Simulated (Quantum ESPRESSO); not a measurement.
## Na3Be (Pm-3m): zone-centre phonons

Which modes does Na3Be (Pm-3m) have at the zone centre?

Calculated with Quantum ESPRESSO 7.5; DFT LDA, scalar-relativistic, plane waves, PseudoDojo norm-conserving pseudopotentials.

The structure was built from a prototype and need not be the compound's stable phase.

## 1. Starting point

The structure is cubic, space group Pm-3m (No. 221). Conventional cell: a = 4.852 Å, b = 4.852 Å, c = 4.852 Å, α = 90.00°, β = 90.00°, γ = 90.00°. Nearest to Be lie 12 Na at 3.43 Å. Na has 4 Be at 3.43 Å and 8 Na at 3.43 Å nearest. Farther neighbours are not listed.

## 2. A first look

Before anything dear is run, a loose run with smearing shows whether this is a metal and how far the cell is from rest.

Input file probe.in:

```
 &control
    calculation='scf',
    prefix='x',
    outdir='./tmp',
    pseudo_dir='./pseudo',
    tprnfor=.true.,
    tstress=.true.,
    verbosity='high',
 /
 &system
    ibrav=0,
    nat=4,
    ntyp=2,
    ecutwfc=88.0,
    occupations='smearing',
    smearing='gaussian',
    degauss=0.01,
 /
 &electrons
    conv_thr=1.0d-07,
    mixing_beta=0.7,
    electron_maxstep=100,
 /
ATOMIC_SPECIES
 Be      9.0122  Be.upf
 Na     22.9898  Na.upf
CELL_PARAMETERS angstrom
     4.852207870    0.000000000    0.000000000
     0.000000000    4.852207870    0.000000000
     0.000000000    0.000000000    4.852207870
ATOMIC_POSITIONS crystal
 Be     0.000000000   0.000000000   0.000000000
 Na     0.000000000   0.500000000   0.500000000
 Na     0.500000000   0.000000000   0.500000000
 Na     0.500000000   0.500000000   0.000000000
K_POINTS automatic
 4 4 4 0 0 0
```

Command:

```console
OMP_NUM_THREADS=1 mpirun -n 4 pw.x -nk 4 -in probe.in > probe.out
```

Output:

```text
[banners, grids, parts of the stress and lines that vanish by symmetry left out]
Program PWSCF v.7.5
     Message from routine setup:
     using ibrav=0 with symmetry is DISCOURAGED, use correct ibrav instead
[...]
kinetic-energy cutoff     =      88.0000  Ry
     charge density cutoff     =     352.0000  Ry
     scf convergence threshold =      1.0E-07
[...]
Exchange-correlation= SLA  PW   NOGX NOGC
                           (   1   4   0   0   0   0   0)
[...]
48 Sym. Ops., with inversion, found
[...]
(     0          1          0      )
                  (     0          0          1      )
[...]
(  0.0000000  1.0000000  0.0000000 )
                  (  0.0000000  0.0000000  1.0000000 )
[...]
(     0         -1          0      )
                  (     0          0          1      )
[...]
(     1          0          0      )
[...]
( -1.0000000  0.0000000  0.0000000 )
                  (  0.0000000  1.0000000  0.0000000 )
[...]
number of k points=    10  Gaussian smearing, width (Ry)=  0.0100
[...]
End of self-consistent calculation
[...]
the Fermi energy is     1.9361 ev
!    total energy              =    -301.17481660 Ry
[...]
convergence has been achieved in   7 iterations
[...]
atom    1 type  1   force =     0.00000000    0.00000000    0.00000000
     atom    2 type  2   force =     0.00000000    0.00000000    0.00000000
     atom    3 type  2   force =     0.00000000    0.00000000    0.00000000
     atom    4 type  2   force =     0.00000000    0.00000000    0.00000000
[...]
Total force =     0.000000     Total SCF correction =     0.000000
[...]
total   stress  (Ry/bohr**3)                   (kbar)     P=      -19.98
[...]
XML data file, charge density, pseudopotentials, collected wavefunctions

   JOB DONE.
```

The job ended after 7.3 s (4 MPI ranks of Intel Xeon 6975P-C (Granite Rapids), shared host).

This step gave:

```
volume per atom   : 28.56 Å³
pressure          : -1.998 GPa
gap on the k-mesh : 0 eV
```

No gap opens on this mesh, so smearing is kept; the start stands at -2.0 GPa.

## 3. Relaxation

The relaxation runs at a cutoff a fifth above that of the response, since stress converges more slowly with the basis than frequencies do. Forces and stress are brought to rest with tight thresholds.

Input file relax.in:

```
 &control
    calculation='vc-relax',
    prefix='x',
    outdir='./tmp',
    pseudo_dir='./pseudo',
    tprnfor=.true.,
    tstress=.true.,
    forc_conv_thr=2.0d-05,
    etot_conv_thr=1.0d-07,
    nstep=40,
 /
 &system
    ibrav=0,
    nat=4,
    ntyp=2,
    ecutwfc=106,
    occupations='smearing',
    smearing='mv',
    degauss=0.02,
 /
 &electrons
    conv_thr=1.0d-11,
    mixing_beta=0.7,
    electron_maxstep=100,
 /
 &ions
 /
 &cell
    press_conv_thr=0.2,
 /
ATOMIC_SPECIES
 Be      9.0122  Be.upf
 Na     22.9898  Na.upf
CELL_PARAMETERS angstrom
     4.852207870    0.000000000    0.000000000
     0.000000000    4.852207870    0.000000000
     0.000000000    0.000000000    4.852207870
ATOMIC_POSITIONS crystal
 Be     0.000000000   0.000000000   0.000000000
 Na     0.000000000   0.500000000   0.500000000
 Na     0.500000000   0.000000000   0.500000000
 Na     0.500000000   0.500000000   0.000000000
K_POINTS automatic
 8 8 8 0 0 0
```

Command:

```console
OMP_NUM_THREADS=1 mpirun -n 4 pw.x -nk 4 -in relax.in > relax.out
```

Output:

```text
[banners, grids, parts of the stress and lines that vanish by symmetry left out]
[banner, memory and clock lines left out]
Program PWSCF v.7.5

[...]
kinetic-energy cutoff     =     106.0000  Ry
     charge density cutoff     =     424.0000  Ry
     scf convergence threshold =      1.0E-11
[...]
energy convergence thresh.=      1.0E-07
     force convergence thresh. =      2.0E-05
     press convergence thresh. =      2.0E-01
     Exchange-correlation= SLA  PW   NOGX NOGC
                           (   1   4   0   0   0   0   0)
[...]
48 Sym. Ops., with inversion, found
[...]
number of k points=    35  Marzari-Vanderbilt smearing, width (Ry)=  0.0200
[...]
End of self-consistent calculation
[...]
the Fermi energy is     1.9770 ev
!    total energy              =    -301.17908856 Ry
[...]
convergence has been achieved in  17 iterations
[...]
atom    1 type  1   force =     0.00000000    0.00000000    0.00000000
     atom    2 type  2   force =     0.00000000    0.00000000    0.00000000
     atom    3 type  2   force =     0.00000000    0.00000000    0.00000000
     atom    4 type  2   force =     0.00000000    0.00000000    0.00000000
     Total force =     0.000000     Total SCF correction =     0.000000
[...]
total   stress  (Ry/bohr**3)                   (kbar)     P=      -20.91
[...]
number of bfgs steps    =   0
[...]
CELL_PARAMETERS (angstrom)
[...]
ATOMIC_POSITIONS (crystal)
Be               0.0000000000        0.0000000000        0.0000000000
Na               0.0000000000        0.5000000000        0.5000000000
Na               0.5000000000        0.0000000000        0.5000000000
Na               0.5000000000        0.5000000000        0.0000000000
[...]
New effective cutoffs (rho, wfc):  426.56  106.74
[...]
End of self-consistent calculation
[...]
the Fermi energy is     2.0275 ev
!    total energy              =    -301.18023087 Ry
[...]
convergence has been achieved in   7 iterations
[...]
atom    1 type  1   force =     0.00000000    0.00000000    0.00000000
     atom    2 type  2   force =     0.00000000    0.00000000    0.00000000
     atom    3 type  2   force =     0.00000000    0.00000000    0.00000000
     atom    4 type  2   force =     0.00000000    0.00000000    0.00000000
     Total force =     0.000000     Total SCF correction =     0.000000
[...]
total   stress  (Ry/bohr**3)                   (kbar)     P=      -20.11
[...]
number of bfgs steps    =   1
[...]
WARNING: bfgs curvature condition failed, Theta= 0.838
[...]
CELL_PARAMETERS (angstrom)
[...]
ATOMIC_POSITIONS (crystal)
[...]
New effective cutoffs (rho, wfc):  431.16  107.90
[...]
End of self-consistent calculation
[...]
the Fermi energy is     2.1046 ev
!    total energy              =    -301.18184278 Ry
[...]
convergence has been achieved in   9 iterations
[...]
atom    1 type  1   force =     0.00000000    0.00000000    0.00000000
     atom    2 type  2   force =     0.00000000    0.00000000    0.00000000
     atom    3 type  2   force =     0.00000000    0.00000000    0.00000000
     atom    4 type  2   force =     0.00000000    0.00000000    0.00000000
     Total force =     0.000000     Total SCF correction =     0.000000
[...]
total   stress  (Ry/bohr**3)                   (kbar)     P=      -12.87
[...]
number of bfgs steps    =   4
[...]
New effective cutoffs (rho, wfc):  466.21  116.67
[...]
the Fermi energy is     2.7080 ev
!    total energy              =    -301.18917757 Ry
[...]
convergence has been achieved in   9 iterations
[...]
Total force =     0.000000     Total SCF correction =     0.000000
[...]
total   stress  (Ry/bohr**3)                   (kbar)     P=       -5.78
[...]
number of bfgs steps    =   5
[...]
New effective cutoffs (rho, wfc):  479.92  120.10
[...]
the Fermi energy is     2.9515 ev
!    total energy              =    -301.18966396 Ry
[...]
convergence has been achieved in   8 iterations
[...]
Total force =     0.000000     Total SCF correction =     0.000000
[...]
total   stress  (Ry/bohr**3)                   (kbar)     P=        0.99
[...]
number of bfgs steps    =   6
[...]
New effective cutoffs (rho, wfc):  477.93  119.60
[...]
the Fermi energy is     2.9158 ev
!    total energy              =    -301.18967659 Ry
[...]
convergence has been achieved in   8 iterations
[...]
Total force =     0.000000     Total SCF correction =     0.000000
[...]
total   stress  (Ry/bohr**3)                   (kbar)     P=       -0.06
[...]
number of bfgs steps    =   7
[...]
CELL_PARAMETERS (angstrom)
[...]
ATOMIC_POSITIONS (crystal)
[...]
New effective cutoffs (rho, wfc):  478.04  119.62
[...]
End of self-consistent calculation
[...]
the Fermi energy is     2.9178 ev
!    total energy              =    -301.18967663 Ry
[...]
convergence has been achieved in   5 iterations
[...]
atom    1 type  1   force =     0.00000000    0.00000000    0.00000000
     atom    2 type  2   force =     0.00000000    0.00000000    0.00000000
     atom    3 type  2   force =     0.00000000    0.00000000    0.00000000
     atom    4 type  2   force =     0.00000000    0.00000000    0.00000000
     Total force =     0.000000     Total SCF correction =     0.000000
[...]
total   stress  (Ry/bohr**3)                   (kbar)     P=       -0.00
[...]
bfgs converged in   9 scf cycles and   8 bfgs steps
[...]
End of BFGS Geometry Optimization
     Final enthalpy           =    -301.1896766296 Ry
     File ./tmp/x.bfgs deleted, as requested
[...]
CELL_PARAMETERS (angstrom)
[...]
ATOMIC_POSITIONS (crystal)
[...]
Na               0.5000000000        0.0000000000        0.5000000000
Na               0.5000000000        0.5000000000        0.0000000000
[...]
Final scf calculation at the relaxed structure.
[...]
kinetic-energy cutoff     =     106.0000  Ry
     charge density cutoff     =     424.0000  Ry
     scf convergence threshold =      1.0E-13
[...]
press convergence thresh. =      2.0E-01
     Exchange-correlation= SLA  PW   NOGX NOGC
                           (   1   4   0   0   0   0   0)
[...]
48 Sym. Ops., with inversion, found
[...]
number of k points=    35  Marzari-Vanderbilt smearing, width (Ry)=  0.0200
[...]
End of self-consistent calculation
[...]
the Fermi energy is     2.9178 ev
!    total energy              =    -301.18964682 Ry
[...]
convergence has been achieved in  12 iterations
[...]
atom    1 type  1   force =     0.00000000    0.00000000    0.00000000
     atom    2 type  2   force =     0.00000000    0.00000000    0.00000000
     atom    3 type  2   force =     0.00000000    0.00000000    0.00000000
     atom    4 type  2   force =     0.00000000    0.00000000    0.00000000
     Total force =     0.000000     Total SCF correction =     0.000000
[...]
total   stress  (Ry/bohr**3)                   (kbar)     P=        0.04
[...]
XML data file, charge density, pseudopotentials, collected wavefunctions
```

Run time: 5.4 min. Hardware: 4 MPI ranks.

The steps of the relaxation:

```
step  energy less that of the first step (eV)  largest force (eV/Å)  pressure (GPa)  volume (Å³)
   1                                   0.0000                0.0000           -2.09       114.24
   2                                  -0.0155                0.0000           -2.01       113.03
   3                                  -0.0375                0.0000           -1.88       111.22
   4                                  -0.0671                0.0000           -1.67       108.55
   5                                  -0.1034                0.0000           -1.29       104.63
   6                                  -0.1373                0.0000           -0.58        98.92
   7                                  -0.1439                0.0000            0.10        94.71
   8                                  -0.1441                0.0000           -0.01        95.30
   9                                  -0.1441                0.0000            0.00        95.27
  10                                  -0.1437                0.0000            0.00        95.27
```

```
conventional cell, symmetrised  before  after   change
                         a (Å)   4.852  4.567   -5.9 %
                         b (Å)   4.852  4.567   -5.9 %
                         c (Å)   4.852  4.567   -5.9 %
              volume (Å³/atom)   28.56  23.82  -16.6 %
```

The last row of the table of steps is pw.x's closing run on a basis chosen anew for the final cell, so its energy can jump.

This step gave:

| Property | Result |
| --- | --- |
| volume per atom | 23.82 Å³ |
| pressure | 0.004 GPa |

The volume changes by -16.6 % from the cell with which this run began.

## 4. Self-consistent run for the response

Perturbation theory inherits every error of the wavefunctions, so the threshold is set near the limit of the arithmetic. Smearing stays on, as the first look found no gap above 0.3 eV.

Input file scf.in:

```
 &control
    calculation='scf',
    prefix='x',
    outdir='./tmp',
    pseudo_dir='./pseudo',
    tprnfor=.true.,
    tstress=.true.,
 /
 &system
    ibrav=0,
    nat=4,
    ntyp=2,
    ecutwfc=88.0,
    occupations='smearing',
    smearing='mv',
    degauss=0.02,
 /
 &electrons
    conv_thr=1.0d-12,
    mixing_beta=0.7,
    electron_maxstep=100,
 /
ATOMIC_SPECIES
 Be      9.0122  Be.upf
 Na     22.9898  Na.upf
CELL_PARAMETERS angstrom
     4.567243113    0.000000000    0.000000000
     0.000000000    4.567243113    0.000000000
     0.000000000    0.000000000    4.567243113
ATOMIC_POSITIONS crystal
 Be     0.000000000   0.000000000   0.000000000
 Na     0.000000000   0.500000000   0.500000000
 Na     0.500000000   0.000000000   0.500000000
 Na     0.500000000   0.500000000   0.000000000
K_POINTS automatic
 8 8 8 0 0 0
```

Command:

```console
OMP_NUM_THREADS=1 mpirun -n 4 pw.x -nk 4 -in scf.in > scf.out
```

Output:

```text
[banners, grids, parts of the stress and lines that vanish by symmetry left out]
[banner, memory and clock lines left out]
Program PWSCF v.7.5

[...]
kinetic-energy cutoff     =      88.0000  Ry
     charge density cutoff     =     352.0000  Ry
     scf convergence threshold =      1.0E-12
[...]
Exchange-correlation= SLA  PW   NOGX NOGC
                           (   1   4   0   0   0   0   0)
[...]
48 Sym. Ops., with inversion, found
[...]
number of k points=    35  Marzari-Vanderbilt smearing, width (Ry)=  0.0200
[...]
End of self-consistent calculation
[...]
the Fermi energy is     2.9178 ev
!    total energy              =    -301.18956150 Ry
[...]
convergence has been achieved in  10 iterations
[...]
atom    1 type  1   force =     0.00000000    0.00000000    0.00000000
     atom    2 type  2   force =     0.00000000    0.00000000    0.00000000
     atom    3 type  2   force =     0.00000000    0.00000000    0.00000000
     atom    4 type  2   force =     0.00000000    0.00000000    0.00000000
     Total force =     0.000000     Total SCF correction =     0.000000
[...]
total   stress  (Ry/bohr**3)                   (kbar)     P=       -0.00
[...]
XML data file, charge density, pseudopotentials, collected wavefunctions
```

Wall time 17 s (4 MPI ranks); 68 s of CPU time.

Read from the output:

```yaml
pressure: 0 GPa
```

The cell stands at 0 GPa, close enough for phonons.

(Part 1 of 2 ends here.)

[Host names and launcher messages were left out of these logs when they were recorded.]

[Logs are printed without paths, hosts, clocks, repeated set-up lines and the standing remarks that a program may print on its own settings, such as how far it seeks lower states.]

[Hosts, paths, dates, database ids (printed as entryN), source tags and the programs' standing remarks are cut or masked in the printed files.]
